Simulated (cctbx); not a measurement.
# Lattice, Laue class and space group of a new crystal

Cell: a = 8.7150 Å, b = 8.7150 Å, c = 4.4060 Å, α = 90.00°, β = 90.00°, γ = 90.00°. Expected content of the cell: Zn1 Fe14 Ca1 O16.

The data are simulated with cctbx, not measured: Mo Kα, λ = 0.71073 Å, to d = 0.7 Å, 70 % of the full sphere, strongest reflection 5000 counts, noise from counting, a 4 % proportional error and a noise floor of 2 counts (s.d.); no absorption, some extinction.

A first pass over the reflections prints:

```text
2833 reflections to d = 0.703 A
centring   violations  <I/sigma> of those
    A        183 of  1423      2.1
    B        209 of  1443      2.1
    C        198 of  1396      1.9
    I        213 of  1441      2.4
    R        254 of  1884      2.3
    F        295 of  2131      2.0
Laue class    unique    Rint  (classes that these axes allow; Friedel mates merged)
P -1             1841   0.047
P 1 2/m 1        1060   0.057
P 1 1 2/m        1113   0.055
P 2/m 1 1        1072   0.055
P m m m           637   0.060
P 4/m             573   0.059
P 4/m m m         344   0.062
space group    extra absences  I>4sigma  <I/sigma>
P 4 2 2                 0          0         -  acentric
P 42 2 2                5          0       0.4  acentric
P 4 m m                 0          0         -  acentric
P 42 c m              151          3       1.0  acentric
P -4 2 m                0          0         -  acentric
P -4 m 2                0          0         -  acentric
P -4 c 2              151          3       1.0  acentric
P 4/m m m               0          0         -  centric
P 42/m c m            151          3       1.0  centric
Wilson B = 1.03 A^2   <|E^2-1|> = 1.447 (0.968 centric, 0.736 acentric)   E^2>4: 8.4 %
shell (A)         n   <I/sigma>
 8.72 - 1.40     55      6.2
 1.40 - 1.11     42      7.3
 1.11 - 0.97     43      8.8
 0.97 - 0.89     37      7.3
 0.89 - 0.82     42      5.6
 0.82 - 0.77     43      4.2
 0.77 - 0.73     36      7.1
 0.73 - 0.70     46      5.9
```

Q: Read the symmetry from these tables.

Every centring test has many violations, so the lattice is primitive.

Rint stays low (0.047 to 0.062) up to P 4/m m m, the highest class in these axes.

9 settings pass the absence test. The most absences obeyed, 151, belong to P 42 c m, P -4 c 2 and P 42/m c m, which absences can't tell apart.

⟨|E²−1|⟩ = 1.447 is above even the centric ideal, a mark of pseudo-translation (a class of systematically weak reflections). The Wilson B of 1.03 Å² means U ≈ 0.0130 Å².

The true group is P4/mmm (no. 123), Laue class 4/mmm, centrosymmetric. It passes the tests but isn't the first choice, because the arrangement of the atoms makes further classes of reflections very weak or absent.

The model is made up (kin elements in a known structure type, no relaxation), so it says nothing on whether the phase exists.

Cost of the run (cctbx, space-group search, CaZnFe14O16): 0.54 s of wall time on 1 thread of Arm Neoverse N1, shared host.

[Logs are printed without paths, hosts, clocks, repeated set-up lines and the standing remarks that a program may print on its own settings, such as how far it seeks lower states.]
